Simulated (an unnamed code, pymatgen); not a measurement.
# From a powder pattern to the unit cell

The list is the powder pattern of one crystalline phase, taken with Cu Kα1 X-rays, λ = 1.54056 Å. It contains Sn, Sc and Al.

Calculated pattern (pymatgen): kinematic powder X-ray diffraction, neutral independent atoms without anomalous dispersion, Lorentz-polarisation factor of an unpolarised beam without monochromator, no thermal factor. The library's third form-factor coefficient of Sn was corrected from 2.118 to 2.78. Listed are lines of intensity 0.5 or more between 5° and 90°.

```tsv
2θ (°)	I
17.651	10.5
25.063	50.0
30.822	100.0
35.739	76.3
40.128	6.5
44.149	22.3
51.437	50.7
54.809	3.4
58.047	9.9
61.175	37.4
64.211	16.6
67.171	1.5
70.068	11.4
75.715	7.5
78.482	2.0
81.223	5.8
83.943	14.6
86.650	21.3
89.349	1.6
```

Q: What are the crystal system, the lattice parameters and the possible space groups?

Take 1/d² = (2 sin θ/λ)² for each line. The values are whole multiples N of one number, 0.039673 Å⁻², so the metric is cubic with N = h² + k² + l².

| 2θ (°) | 1/d² (Å⁻²) | N | hkl | a = d√N (Å) |
| --- | --- | --- | --- | --- |
| 17.651 | 0.03967 | 1 | 100 | 5.0205 |
| 25.063 | 0.07935 | 2 | 110 | 5.0205 |
| 30.822 | 0.11902 | 3 | 111 | 5.0205 |
| 35.739 | 0.15869 | 4 | 200 | 5.0206 |
| 40.128 | 0.19837 | 5 | 210 | 5.0206 |
| 44.149 | 0.23804 | 6 | 211 | 5.0206 |
| 51.437 | 0.31738 | 8 | 220 | 5.0206 |
| 54.809 | 0.35705 | 9 | 221, 300 | 5.0206 |
| 58.047 | 0.39672 | 10 | 310 | 5.0206 |
| 61.175 | 0.43640 | 11 | 311 | 5.0206 |
| 64.211 | 0.47608 | 12 | 222 | 5.0206 |
| 67.171 | 0.51575 | 13 | 320 | 5.0206 |
| 70.068 | 0.55542 | 14 | 321 | 5.0206 |
| 75.715 | 0.63477 | 16 | 400 | 5.0206 |
| 78.482 | 0.67443 | 17 | 410, 322 | 5.0206 |
| 81.223 | 0.71411 | 18 | 411, 330 | 5.0206 |
| 83.943 | 0.75378 | 19 | 331 | 5.0206 |
| 86.650 | 0.79346 | 20 | 420 | 5.0206 |
| 89.349 | 0.83312 | 21 | 421 | 5.0206 |

Cell: a = 5.0206 Å; volume 126.6 Å³.

In the true structure no condition holds for general hkl: the lattice is primitive. The space group sets no further condition on zones or rows. Absences alone leave P23, Pm-3, P432, P-43m and Pm-3m; intensities must choose among them.

The lines alone don't give the cell's content. In the model, 1 formula unit of Sc3AlSn fills the cell, 25.3 Å³ a site, density 3.68 g/cm³.

The pattern was computed from this structure, Sc3AlSn, Pm-3m (no. 221):

```csv
site,atom,x,y,z
1a,Sn,0,0,0
3c,Sc,1/2,1/2,0
1b,Al,1/2,1/2,1/2
```

The structure is made up (other elements in a known structure type) and was relaxed with DFT (PBEsol) in that symmetry; it need not be stable.

What the underlying runs cost (Sc3AlSn), all on 4 threads of Arm Neoverse V2, shared host:

| program | run | level | atoms | k-mesh | cutoff | wall time |
| --- | --- | --- | --- | --- | --- | --- |
| pymatgen | X-ray powder pattern | – | – | – | – | 1.1 s |
| unnamed code | cell relaxation | PBEsol | 5 | 6×6×6 | 420 eV | 5.8 s |

[Logs are printed without paths, hosts, clocks, repeated set-up lines and the standing remarks that a program may print on its own settings, such as how far it seeks lower states.]

[A formula made up here can match a known compound.]
